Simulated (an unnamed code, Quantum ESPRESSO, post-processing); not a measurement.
# honeycomb SbBi, layer by layer, part 5 of 8

Wanted: polarisability and band edges of honeycomb SbBi, layer by layer.

Quantum ESPRESSO 7.5; plane-wave DFT, PBE, GBRV ultrasoft pseudopotentials; geometry by the unnamed code with PAW datasets.

So far. Step 7 (Bands along a path, 1 layer: no field): Along this path the valence top lies at Γ and the conduction bottom at Γ. Step 13 (Electrostatic potential, 2 layers): The slope in the vacuum is 0.100 eV/Å for an applied 0.10 V/Å, as it should be.

## Step 14: Bands along a path, 2 layers: no field

n2.f0.bands.in reads:

```
&control
  prefix = 'n2.f0.bands'
  outdir = './out'
  pseudo_dir = './pseudo'
  calculation = 'bands'
  tefield = .true.
  dipfield = .true.
/
&system
  ibrav = 0
  nat = 4
  ntyp = 2
  ecutwfc = 40
  ecutrho = 200
  occupations = 'smearing'
  smearing = 'fd'
  degauss = 0.004
  edir = 3
  emaxpos = 0.97
  eopreg = 0.04
  eamp = 0.0
  nbnd = 34
/
&electrons
  conv_thr = 1e-07
  mixing_beta = 0.4
  electron_maxstep = 120
  mixing_mode = 'local-TF'
/
ATOMIC_SPECIES
  Bi  208.9804  bi_pbe_v1.uspp.F.UPF
  Sb  121.7600  sb_pbe_v1.4.uspp.F.UPF
CELL_PARAMETERS angstrom
  4.19841453563531 0.00000000000000 -0.00000000000000
  -2.09920726781765 3.63593364347803 0.00000000000000
  -0.00000000000000 0.00000000000000 23.68000000000000
ATOMIC_POSITIONS crystal
  Bi  0.666666666667 0.333333333333 0.346631566188
  Sb  0.333333333333 0.666666666667 0.417959740273
  Bi  0.333333333333 0.666666666667 0.582004202403
  Sb  0.666666666667 0.333333333333 0.653404491136
K_POINTS crystal_b
4
  0.0000000000 0.0000000000 0.0000000000 12
  0.5000000000 0.0000000000 0.0000000000 12
  0.3333333333 0.3333333333 0.0000000000 12
  0.0000000000 0.0000000000 0.0000000000 1
```

On the command line:

```sh
$ cp -r out/n2.f0.save out/n2.f0.bands.save
$ cp out/n2.f0.xml out/n2.f0.bands.xml
$ OMP_NUM_THREADS=1 mpirun -n 4 pw.x -nk 4 -in n2.f0.bands.in > n2.f0.bands.out
```

What it wrote:

```text
[banner, memory and clock lines left out]
Program PWSCF v.7.5 starts

          URL

     Presently no symmetry can be used with electric field

     Atomic positions and unit cell read from directory:
     ./out/n2.f0.bands.save/

     G-vector sticks info

     bravais-lattice index     =            0
     lattice parameter (alat)  =       7.9339  a.u.
     unit-cell volume          =    2439.3806 (a.u.)^3
     number of atoms/cell      =            4
     number of atomic types    =            2
     number of electrons       =        60.00
     number of Kohn-Sham states=           34
     kinetic-energy cutoff     =      40.0000  Ry
     charge density cutoff     =     200.0000  Ry
     Exchange-correlation=  SLA  PW   PBX  PBC
                           (   1   4   3   4   0   0   0)

     celldm(1)=   7.933854  celldm(2)=   0.000000  celldm(3)=   0.000000
     celldm(4)=   0.000000  celldm(5)=   0.000000  celldm(6)=   0.000000

     crystal axes: (cart. coord. in units of alat)
               a(1) = (   1.000000   0.000000  -0.000000 )
               a(2) = (  -0.500000   0.866025   0.000000 )
               a(3) = (  -0.000000   0.000000   5.640224 )

     reciprocal axes: (cart. coord. in units 2 pi/alat)
               b(1) = (  1.000000  0.577350  0.000000 )
               b(2) = ( -0.000000  1.154701 -0.000000 )
               b(3) = (  0.000000  0.000000  0.177298 )

     PseudoPot. # 1 for Bi read from file:
     ./pseudo/bi_pbe_v1.uspp.F.UPF
     Pseudo is Ultrasoft + core correction, Zval = 15.0
     Generated by new atomic code, or converted to UPF format
     Using radial grid of  899 points,  6 beta functions with:
                l(1) =   0
                l(2) =   0
                l(3) =   1
                l(4) =   1
                l(5) =   2
                l(6) =   2
     Q(r) pseudized with  6 coefficients,  rinner =    1.000   1.000   1.000
                                                       1.000   1.000

     PseudoPot. # 2 for Sb read from file:
     ./pseudo/sb_pbe_v1.4.uspp.F.UPF
     Pseudo is Ultrasoft + core correction, Zval = 15.0
     Generated by new atomic code, or converted to UPF format
     Using radial grid of  891 points,  6 beta functions with:
                l(1) =   0
                l(2) =   0
                l(3) =   1
                l(4) =   1
                l(5) =   2
                l(6) =   2
     Q(r) pseudized with  8 coefficients,  rinner =    1.350   1.350   1.350
                                                       1.350   1.350

     atomic species   valence    mass     pseudopotential
     Bi               15.00   208.98040     Bi( 1.00)
     Sb               15.00   121.76000     Sb( 1.00)

     No symmetry found

   Cartesian axes

     site n.     atom                  positions (alat units)
         1        Bi     tau(   1) = (   0.5000000   0.2886751   1.9550798  )
         2        Sb     tau(   2) = (  -0.0000000   0.5773503   2.3573867  )
         3        Bi     tau(   3) = (  -0.0000000   0.5773503   3.2826343  )
         4        Sb     tau(   4) = (   0.5000000   0.2886751   3.6853479  )

     number of k points=    37  Fermi-Dirac smearing, width (Ry)=  0.0040
                       cart. coord. in units 2pi/alat
        k(    1) = (   0.0000000   0.0000000   0.0000000), wk =   0.0540541
        k(    2) = (   0.0416667   0.0240563   0.0000000), wk =   0.0540541
        k(    3) = (   0.0833333   0.0481125   0.0000000), wk =   0.0540541
        k(    4) = (   0.1250000   0.0721688   0.0000000), wk =   0.0540541
        k(    5) = (   0.1666667   0.0962250   0.0000000), wk =   0.0540541
        k(    6) = (   0.2083333   0.1202813   0.0000000), wk =   0.0540541
        k(    7) = (   0.2500000   0.1443376   0.0000000), wk =   0.0540541
        k(    8) = (   0.2916667   0.1683938   0.0000000), wk =   0.0540541
        k(    9) = (   0.3333333   0.1924501   0.0000000), wk =   0.0540541
        k(   10) = (   0.3750000   0.2165064   0.0000000), wk =   0.0540541
        k(   11) = (   0.4166667   0.2405626   0.0000000), wk =   0.0540541
        k(   12) = (   0.4583333   0.2646189   0.0000000), wk =   0.0540541
        k(   13) = (   0.5000000   0.2886751   0.0000000), wk =   0.0540541
        k(   14) = (   0.4861111   0.3127314   0.0000000), wk =   0.0540541
        k(   15) = (   0.4722222   0.3367877   0.0000000), wk =   0.0540541
        k(   16) = (   0.4583333   0.3608439   0.0000000), wk =   0.0540541
        k(   17) = (   0.4444444   0.3849002   0.0000000), wk =   0.0540541
        k(   18) = (   0.4305556   0.4089564   0.0000000), wk =   0.0540541
        k(   19) = (   0.4166667   0.4330127   0.0000000), wk =   0.0540541
        k(   20) = (   0.4027778   0.4570690   0.0000000), wk =   0.0540541
        k(   21) = (   0.3888889   0.4811252   0.0000000), wk =   0.0540541
        k(   22) = (   0.3750000   0.5051815   0.0000000), wk =   0.0540541
        k(   23) = (   0.3611111   0.5292377   0.0000000), wk =   0.0540541
        k(   24) = (   0.3472222   0.5532940   0.0000000), wk =   0.0540541
        k(   25) = (   0.3333333   0.5773503   0.0000000), wk =   0.0540541
        k(   26) = (   0.3055556   0.5292377   0.0000000), wk =   0.0540541
        k(   27) = (   0.2777778   0.4811252   0.0000000), wk =   0.0540541
        k(   28) = (   0.2500000   0.4330127   0.0000000), wk =   0.0540541
        k(   29) = (   0.2222222   0.3849002   0.0000000), wk =   0.0540541
        k(   30) = (   0.1944444   0.3367877   0.0000000), wk =   0.0540541
        k(   31) = (   0.1666667   0.2886751   0.0000000), wk =   0.0540541
        k(   32) = (   0.1388889   0.2405626   0.0000000), wk =   0.0540541
        k(   33) = (   0.1111111   0.1924501   0.0000000), wk =   0.0540541
        k(   34) = (   0.0833333   0.1443376   0.0000000), wk =   0.0540541
        k(   35) = (   0.0555556   0.0962250   0.0000000), wk =   0.0540541
        k(   36) = (   0.0277778   0.0481125   0.0000000), wk =   0.0540541
        k(   37) = (   0.0000000   0.0000000   0.0000000), wk =   0.0540541

     Dense  grid:   116391 G-vectors     FFT dimensions: (  36,  36, 216)

     Smooth grid:    83197 G-vectors     FFT dimensions: (  32,  32, 192)

     Check: negative core charge=   -0.000005

     The potential is recalculated from file :
     ./out/n2.f0.bands.save/charge-density

     negative rho (up, down):  9.447E-02 0.000E+00

     Adding external electric field

     Computed dipole along edir(3) :
        Dipole               -0.1622 Ry au,         -0.4121 Debye
        Dipole field         -0.0008 Ry au,

        Potential amp.        0.0718 Ry
        Total length         42.9588 bohr

[...]
-28.1012 -28.0965 -28.0782 -28.0766 -28.0615 -27.6216 -27.6167 -27.5914
   -27.5900 -27.5720 -22.0061 -21.9784 -21.9708 -21.9608 -21.9397 -21.5556
   -21.5286 -21.5243 -21.5131 -21.4972 -10.0562  -9.6141  -7.9123  -7.4157
    -2.7753  -2.2131  -1.5225  -1.4054  -0.9596  -0.6037   2.2448   2.4715
     3.1085   3.2343

          k = 0.4306 0.4090 0.0000 ( 10460 PWs)   bands (ev):

   -28.1009 -28.0967 -28.0781 -28.0767 -28.0615 -27.6213 -27.6168 -27.5913
   -27.5901 -27.5720 -22.0052 -21.9793 -21.9704 -21.9613 -21.9398 -21.5547
   -21.5294 -21.5238 -21.5136 -21.4972 -10.0231  -9.5821  -7.9275  -7.4314
    -2.7736  -2.2340  -1.6579  -1.4358  -1.0552  -0.6061   2.1970   2.7045
     3.0764   3.2088

          k = 0.4167 0.4330 0.0000 ( 10454 PWs)   bands (ev):

   -28.1006 -28.0968 -28.0781 -28.0767 -28.0614 -27.6210 -27.6170 -27.5913
   -27.5901 -27.5720 -22.0041 -21.9802 -21.9698 -21.9619 -21.9398 -21.5537
   -21.5301 -21.5232 -21.5142 -21.4973  -9.9849  -9.5453  -7.9465  -7.4510
    -2.7836  -2.2678  -1.7776  -1.4683  -1.1162  -0.6149   2.1085   2.8987
     2.9707   3.1730

          k = 0.4028 0.4571 0.0000 ( 10438 PWs)   bands (ev):

   -28.1003 -28.0971 -28.0780 -28.0768 -28.0614 -27.6206 -27.6173 -27.5913
   -27.5902 -27.5719 -22.0030 -21.9810 -21.9692 -21.9625 -21.9398 -21.5527
   -21.5309 -21.5225 -21.5149 -21.4973  -9.9435  -9.5056  -7.9690  -7.4743
    -2.8102  -2.3127  -1.8657  -1.4987  -1.1445  -0.6328   1.9987   2.7783
     3.1212   3.1790

          k = 0.3889 0.4811 0.0000 ( 10448 PWs)   bands (ev):

   -28.0999 -28.0973 -28.0780 -28.0769 -28.0614 -27.6202 -27.6175 -27.5912
   -27.5903 -27.5719 -22.0020 -21.9819 -21.9686 -21.9632 -21.9398 -21.5519
   -21.5316 -21.5218 -21.5156 -21.4974  -9.9010  -9.4651  -7.9939  -7.5001
    -2.8523  -2.3648  -1.9138  -1.5233  -1.1476  -0.6622   1.8848   2.6436
     3.1536   3.3129

          k = 0.3750 0.5052 0.0000 ( 10450 PWs)   bands (ev):

   -28.0995 -28.0975 -28.0779 -28.0770 -28.0613 -27.6199 -27.6178 -27.5912
   -27.5903 -27.5719 -22.0011 -21.9827 -21.9680 -21.9638 -21.9398 -21.5511
   -21.5322 -21.5211 -21.5163 -21.4974  -9.8606  -9.4268  -8.0196  -7.5267
    -2.9017  -2.4185  -1.9211  -1.5475  -1.1292  -0.7051   1.7825   2.5299
     3.1914   3.4117

          k = 0.3611 0.5292 0.0000 ( 10458 PWs)   bands (ev):

   -28.0992 -28.0978 -28.0779 -28.0771 -28.0613 -27.6195 -27.6181 -27.5911
   -27.5904 -27.5718 -22.0005 -21.9832 -21.9673 -21.9646 -21.9397 -21.5506
   -21.5327 -21.5204 -21.5171 -21.4974  -9.8259  -9.3941  -8.0431  -7.5510
    -2.9470  -2.4658  -1.8964  -1.5786  -1.0904  -0.7617   1.7030   2.4454
     3.2452   3.4550

          k = 0.3472 0.5533 0.0000 ( 10458 PWs)   bands (ev):

   -28.0989 -28.0980 -28.0778 -28.0771 -28.0613 -27.6192 -27.6183 -27.5911
   -27.5904 -27.5718 -22.0001 -21.9836 -21.9666 -21.9653 -21.9397 -21.5503
   -21.5330 -21.5197 -21.5177 -21.4974  -9.8016  -9.3714  -8.0605  -7.5690
    -2.9785  -2.4983  -1.8557  -1.6166  -1.0357  -0.8276   1.6534   2.3942
     3.3092   3.4466

          k = 0.3333 0.5774 0.0000 ( 10434 PWs)   bands (ev):

   -28.0987 -28.0982 -28.0778 -28.0771 -28.0613 -27.6190 -27.6184 -27.5911
   -27.5904 -27.5718 -21.9999 -21.9837 -21.9661 -21.9658 -21.9397 -21.5501
   -21.5331 -21.5193 -21.5181 -21.4974  -9.7925  -9.3629  -8.0673  -7.5761
    -2.9899  -2.5100  -1.8303  -1.6397  -0.9955  -0.8719   1.6367   2.3773
     3.3618   3.4113

          k = 0.3056 0.5292 0.0000 ( 10440 PWs)   bands (ev):

   -28.0991 -28.0979 -28.0778 -28.0771 -28.0613 -27.6194 -27.6181 -27.5911
   -27.5904 -27.5719 -22.0003 -21.9834 -21.9671 -21.9647 -21.9398 -21.5504
   -21.5328 -21.5202 -21.5173 -21.4975  -9.8354  -9.4030  -8.0328  -7.5404
    -2.9404  -2.4598  -1.9398  -1.5505  -1.1193  -0.7182   1.7005   2.4395
     3.1784   3.5379

          k = 0.2778 0.4811 0.0000 ( 10448 PWs)   bands (ev):

   -28.0997 -28.0976 -28.0779 -28.0770 -28.0614 -27.6200 -27.6178 -27.5911
   -27.5903 -27.5720 -22.0011 -21.9828 -21.9680 -21.9637 -21.9401 -21.5510
   -21.5323 -21.5211 -21.5164 -21.4976  -9.9663  -9.5270  -7.9225  -7.4269
    -2.7909  -2.3091  -2.1234  -1.5205  -1.1527  -0.4803   1.8750   2.6022
     2.9146   3.6598

          k = 0.2500 0.4330 0.0000 ( 10448 PWs)   bands (ev):

   -28.1002 -28.0976 -28.0779 -28.0769 -28.0617 -27.6206 -27.6178 -27.5911
   -27.5902 -27.5722 -22.0017 -21.9825 -21.9684 -21.9628 -21.9407 -21.5513
   -21.5320 -21.5217 -21.5158 -21.4981 -10.1654  -9.7191  -7.7508  -7.2503
    -2.5491  -2.2865  -2.0654  -1.6477  -0.9893  -0.2230   2.1274   2.6216
     2.8631   3.6672

          k = 0.2222 0.3849 0.0000 ( 10442 PWs)   bands (ev):

   -28.1007 -28.0978 -28.0779 -28.0768 -28.0620 -27.6211 -27.6180 -27.5911
   -27.5901 -27.5725 -22.0019 -21.9828 -21.9683 -21.9622 -21.9417 -21.5513
   -21.5321 -21.5218 -21.5155 -21.4991 -10.4013  -9.9498  -7.5496  -7.0419
    -2.3836  -2.2279  -1.7549  -1.7418  -0.8004   0.0315   2.3945   2.4273
     3.1182   3.4473

          k = 0.1944 0.3368 0.0000 ( 10454 PWs)   bands (ev):

   -28.1011 -28.0982 -28.0777 -28.0767 -28.0625 -27.6215 -27.6184 -27.5909
   -27.5900 -27.5730 -22.0017 -21.9838 -21.9678 -21.9615 -21.9432 -21.5508
   -21.5328 -21.5214 -21.5152 -21.5006 -10.6472 -10.1921  -7.3525  -6.8340
    -2.3807  -1.8469  -1.7681  -1.3594  -0.6471   0.2617   2.2525   2.6820
     3.2230   3.3666

          k = 0.1667 0.2887 0.0000 ( 10432 PWs)   bands (ev):

   -28.1015 -28.0988 -28.0776 -28.0767 -28.0630 -27.6219 -27.6191 -27.5908
   -27.5900 -27.5735 -22.0010 -21.9853 -21.9667 -21.9609 -21.9451 -21.5498
   -21.5341 -21.5205 -21.5150 -21.5025 -10.8840 -10.4266  -7.1861  -6.6529
    -2.2555  -1.6721  -1.4159  -0.9338  -0.5496   0.4471   2.1874   2.8012
     3.1319   3.5006

          k = 0.1389 0.2406 0.0000 ( 10412 PWs)   bands (ev):

   -28.1017 -28.0995 -28.0774 -28.0767 -28.0635 -27.6221 -27.6198 -27.5906
   -27.5899 -27.5741 -22.0000 -21.9875 -21.9651 -21.9604 -21.9471 -21.5485
   -21.5360 -21.5192 -21.5147 -21.5046 -11.0989 -10.6399  -7.0649  -6.5143
    -1.9986  -1.4433  -0.9739  -0.5568  -0.4351   0.5733   2.2023   2.7703
     3.1086   3.5027

          k = 0.1111 0.1925 0.0000 ( 10382 PWs)   bands (ev):

   -28.1019 -28.1003 -28.0772 -28.0767 -28.0641 -27.6223 -27.6207 -27.5904
   -27.5899 -27.5746 -21.9989 -21.9899 -21.9634 -21.9599 -21.9490 -21.5472
   -21.5382 -21.5177 -21.5143 -21.5066 -11.2833 -10.8233  -6.9896  -6.4214
    -1.6185  -1.1008  -0.6146  -0.4384  -0.0263   0.6392   2.2765   2.7112
     3.0887   3.4087

          k = 0.0833 0.1443 0.0000 ( 10352 PWs)   bands (ev):

   -28.1021 -28.1010 -28.0770 -28.0767 -28.0645 -27.6225 -27.6214 -27.5902
   -27.5899 -27.5751 -21.9978 -21.9923 -21.9617 -21.9595 -21.9507 -21.5459
   -21.5404 -21.5162 -21.5141 -21.5083 -11.4315 -10.9707  -6.9506  -6.3673
    -1.1515  -0.7580  -0.4448  -0.1037   0.3614   0.6601   2.3355   2.6521
     3.1429   3.2616

          k = 0.0556 0.0962 0.0000 ( 10330 PWs)   bands (ev):

   -28.1021 -28.1017 -28.0768 -28.0767 -28.0649 -27.6225 -27.6221 -27.5900
   -27.5899 -27.5754 -21.9968 -21.9943 -21.9603 -21.9593 -21.9520 -21.5449
   -21.5423 -21.5149 -21.5138 -21.5096 -11.5397 -11.0785  -6.9347  -6.3402
    -0.8272  -0.4624   0.0012   0.1896   0.6353   0.6862   2.1404   2.7278
     3.0226   3.3119

          k = 0.0278 0.0481 0.0000 ( 10304 PWs)   bands (ev):

   -28.1022 -28.1020 -28.0767 -28.0767 -28.0651 -27.6226 -27.6225 -27.5899
   -27.5899 -27.5757 -21.9963 -21.9956 -21.9593 -21.9591 -21.9528 -21.5442
   -21.5436 -21.5140 -21.5137 -21.5104 -11.6055 -11.1440  -6.9301  -6.3289
    -0.7998   0.0718   0.3704   0.4544   0.7074   0.8503   1.7267   2.5384
     3.0211   3.1556

          k = 0.0000 0.0000 0.0000 ( 10285 PWs)   bands (ev):

   -28.1022 -28.1022 -28.0767 -28.0767 -28.0652 -27.6226 -27.6226 -27.5899
   -27.5899 -27.5757 -21.9961 -21.9961 -21.9590 -21.9590 -21.9530 -21.5440
   -21.5440 -21.5136 -21.5136 -21.5107 -11.6276 -11.1660  -6.9294  -6.3260
    -0.8021   0.4302   0.4302   0.5036   0.9101   0.9101   1.4201   2.3101
     3.1009   3.1009

     XML data file, pseudopotentials, collected wavefunctions

```

This step gave:

| Item | Value |
| --- | --- |
| dipole along the normal | -0.08580 e·Å |
| valence top, on the run's zero | 0.9101 eV |
| conduction bottom, on the run's zero | 1.347 eV |
| gap by band count | 0.4370 eV |

Band numbers count within the set of bands kept for display. Electronic bands along the path, in eV, zero at the highest filled level of the SCF mesh; v1 is the highest filled band, c1 the lowest empty one:

```
  point     v4     v3     v2     v1    c1    c2    c3    c4
      Γ  -0.48  -0.41   0.00   0.00  0.51  1.40  2.19  2.19
halfway  -1.54  -1.40  -0.92  -0.51  0.53  1.31  2.55  2.77
      M  -2.31  -2.00  -1.53  -1.52  0.89  1.42  1.65  2.71
halfway  -2.69  -2.38  -2.03  -1.52  1.20  1.99  2.06  2.26
      K  -2.74  -2.55  -1.91  -1.78  0.73  1.47  2.45  2.50
halfway  -2.33  -1.84  -1.46  -0.46  1.28  1.89  2.22  2.59
      Γ  -0.48  -0.41   0.00   0.00  0.51  1.40  2.19  2.19
```

Along this path the valence top lies at Γ and the conduction bottom between Γ and M.

## Step 15: Polarisability from the dipole between 0 and 0.1 V/A, 2 layers

Numbers from this step:

- change of slope in the vacuum: 0.09996 eV/Å
- polarisability a cell: 11.97 Å³
- sheet polarisability 4πα/A: 9.858 Å

Table of change of the potential energy, second field less first by z:

```
z (Å)  change of the potential energy, second field less first (eV)
  0.0                                                        -0.339
  0.5                                                        -0.634
  1.0                                                        -0.584
  1.5                                                        -0.534
  2.0                                                        -0.484
  2.5                                                        -0.434
  3.0                                                        -0.384
  3.5                                                        -0.334
  4.0                                                        -0.285
  4.5                                                        -0.235
  5.0                                                        -0.187
  5.5                                                        -0.140
  6.0                                                       -0.0974
  6.5                                                       -0.0619
  7.0                                                       -0.0382
  7.5                                                       -0.0275
  8.0                                                       -0.0240
  8.5                                                       -0.0235
  9.0                                                       -0.0247
  9.5                                                       -0.0268
 10.0                                                       -0.0280
 10.5                                                       -0.0269
 11.0                                                       -0.0214
 11.5                                                      -0.00979
 12.0                                                       0.00456
 12.5                                                        0.0165
 13.0                                                        0.0223
 13.5                                                        0.0235
 14.0                                                        0.0222
 14.5                                                        0.0195
 15.0                                                        0.0178
 15.5                                                        0.0184
 16.0                                                        0.0223
 16.5                                                        0.0328
 17.0                                                        0.0558
 17.5                                                        0.0915
 18.0                                                         0.135
 18.5                                                         0.182
 19.0                                                         0.231
 19.5                                                         0.280
 20.0                                                         0.330
 20.5                                                         0.380
 21.0                                                         0.430
 21.5                                                         0.480
 22.0                                                         0.530
 22.5                                                         0.580
 23.0                                                         0.569
 23.5                                                       -0.0939
```

(Continued in part 6 of 8.)

[Logs are printed without paths, hosts, clocks, repeated set-up lines and the standing remarks that a program may print on its own settings, such as how far it seeks lower states.]

[Hosts, paths, dates, database ids (printed as entryN), source tags and the programs' standing remarks are cut or masked in the printed files.]

[Maps of the electrostatic potential energy from the unnamed code leave out the sawtooth potential of an applied field or a dipole correction, so their vacuum need not be flat; planar profiles and work functions include it.]
